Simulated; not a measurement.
# What went wrong? random alloy of the monoclinic HfO2-TiO2 line, x = 0.3125 (96 atoms)

Program: an electronic-structure code. The cell: 22 Hf, 64 O and 10 Ti.

File input.yaml:

```yaml
crystal:
  lattice:
    - [10.11912, 0.0, 0.0]
    - [0.0, 10.21755, 0.0]
    - [-1.74665, 0.0, 10.32681]
  atoms:
    - { symbol: Hf, position: [0.14078, 0.01865, 0.10298] }
    - { symbol: Hf, position: [0.35936, 0.27154, 0.14154] }
    - { symbol: Hf, position: [0.36581, 0.47866, 0.39662] }
    - { symbol: Hf, position: [0.13657, 0.23301, 0.35001] }
    - { symbol: O, position: [0.03674, 0.16525, 0.1757] }
    - { symbol: O, position: [0.46053, 0.41566, 0.0748] }
    - { symbol: O, position: [0.46272, 0.33514, 0.32437] }
    - { symbol: O, position: [0.03943, 0.08576, 0.42447] }
    - { symbol: O, position: [0.22624, 0.37766, 0.23976] }
    - { symbol: O, position: [0.27383, 0.12848, 0.01103] }
    - { symbol: O, position: [0.2739, 0.12022, 0.25867] }
    - { symbol: O, position: [0.22283, 0.36969, 0.48998] }
    - { symbol: Ti, position: [0.1361, 0.02031, 0.60721] }
    - { symbol: Ti, position: [0.36342, 0.26947, 0.64428] }
    - { symbol: Ti, position: [0.36079, 0.48346, 0.8961] }
    - { symbol: Ti, position: [0.13719, 0.23052, 0.85807] }
    - { symbol: O, position: [0.03734, 0.16721, 0.67408] }
    - { symbol: O, position: [0.46219, 0.41376, 0.57582] }
    [... 72 atom lines left out ...]
    - { symbol: O, position: [0.96491, 0.83702, 0.82797] }
    - { symbol: O, position: [0.53846, 0.58228, 0.92182] }
    - { symbol: O, position: [0.72157, 0.88141, 0.73951] }
    - { symbol: O, position: [0.77812, 0.62747, 0.50915] }
    - { symbol: O, position: [0.77571, 0.6228, 0.76012] }
    - { symbol: O, position: [0.72498, 0.87103, 0.99034] }
kpoints:
  mp_grid: { grid: [1, 1, 1] }
hamiltonian:
  xc: pbe
scf:
  max_iter: 75
output:
  forces: true
```

Command:

```bash
$ dft run input.yaml --threads 4 --pin off --max-ram 8192MiB --backend cpu --events-out ev --progress --plain --runs-dir out
```

Output:

```text
Error: YAML parse error: `scf.occupations.method` is required: fixed only where the cell keeps a band gap throughout the run, explicit beside scf.occupations.values (under evaluate: without them), else a smearing such as fermi_dirac (scf.occupations.width is optional; its entry in the input reference gives the default)
```

Run time: 0.03 s. Hardware: 4 threads of AMD EPYC 7B13 (Zen 3), shared host; peak memory 0.028 GiB.

What is at fault here, and what would mend it?

No occupation method: scf.occupations.method removed and scf.occupations.width removed.

The fix is to set scf.occupations.method back to "fermi_dirac" and set scf.occupations.width back to 0.025.

The program refused it before any cycle.

[Logs are printed without paths, hosts, clocks, repeated set-up lines and the standing remarks that a program may print on its own settings, such as how far it seeks lower states.]

[Hosts, paths, dates, database ids (printed as entryN), source tags and the programs' standing remarks are cut or masked in the printed files.]
